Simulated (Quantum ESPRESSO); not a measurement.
```xyz
4
Lattice="3.980 0.000 0.000 0.000 3.980 0.000 0.000 0.000 3.980" Properties=species:S:1:pos:R:3 pbc="T T T" subject="KOs3 (Pm-3m): zone-centre phonons" method="DFT LDA, scalar-relativistic, plane waves, JTH PAW pseudopotentials" program="Quantum ESPRESSO 7.5" settings_of_one_run="cutoff 40 Ry, 6×6×6 k-mesh, Marzari-Vanderbilt occupations, smearing width 0.02 Ry, response threshold 1.00e-18, q point (0, 0, 0)" notes="The structure was built from a prototype and need not be the compound’s stable phase. These are harmonic frequencies at zero temperature: anharmonic shifts and linewidths and thermal expansion are left out. Spin-orbit coupling is left out, which can matter for the heavy elements here. In a metal the frequencies hang on the k mesh and the smearing, most of all near Kohn anomalies. The runs are without spin polarisation, although the cell has an odd electron count or an open d or f shell, so a magnetic state was not tested." space_group_after_relaxation="Pm-3m" volume_per_atom="15.8 Å³" highest_optical_zone_centre_mode_no_lo_to_term="310.4 cm⁻¹" lowest_optical_zone_centre_mode="-109.7 cm⁻¹" imaginary_optical_modes_at_the_zone_centre_no_q_mesh_in_this_session="yes"
K     0.000    0.000    0.000
Os    0.000    1.990    1.990
Os    1.990    0.000    1.990
Os    1.990    1.990    0.000
```

Wall times in the study that this comes from, which may hold more runs than are used here (LDA, KOs3, 4 atoms, cutoff 40 Ry), on shared hosts:

| program | run | k-mesh | hardware | runs | wall time |
| --- | --- | --- | --- | --- | --- |
| Quantum ESPRESSO's pw.x | SCF | 4×4×4 | 4 MPI ranks of Arm Neoverse V2 | 1 | 6.4 s |
| Quantum ESPRESSO's pw.x | cell relaxation | 6×6×6 | 4 MPI ranks of Arm Neoverse V2 | 1 | 1.8 min |
| Quantum ESPRESSO's pw.x | SCF | 6×6×6 | 4 MPI ranks of Arm Neoverse V2 | 1 | 7.8 s |
| Quantum ESPRESSO's ph.x | phonons by linear response | 6×6×6 | 4 MPI ranks of Arm Neoverse V2 | 1 | 2.2 min |
| Quantum ESPRESSO's dynmat.x | zone-centre modes, IR and Raman | 6×6×6 | 1 thread of Arm Neoverse V2 | 2 | 0.47 s each |
| Quantum ESPRESSO's dynmat.x | zone-centre modes, IR and Raman (altered settings) | 6×6×6 | 1 thread of Arm Neoverse V2 | 1 | 0.47 s |

Each time is that of one step. Some steps read the files of earlier runs, which need not all be listed here.

[Host names and launcher messages were left out of these logs when they were recorded.]

[Logs are printed without paths, hosts, clocks, repeated set-up lines and the standing remarks that a program may print on its own settings, such as how far it seeks lower states.]

[Hosts, paths, dates, database ids (printed as entryN), source tags and the programs' standing remarks are cut or masked in the printed files.]
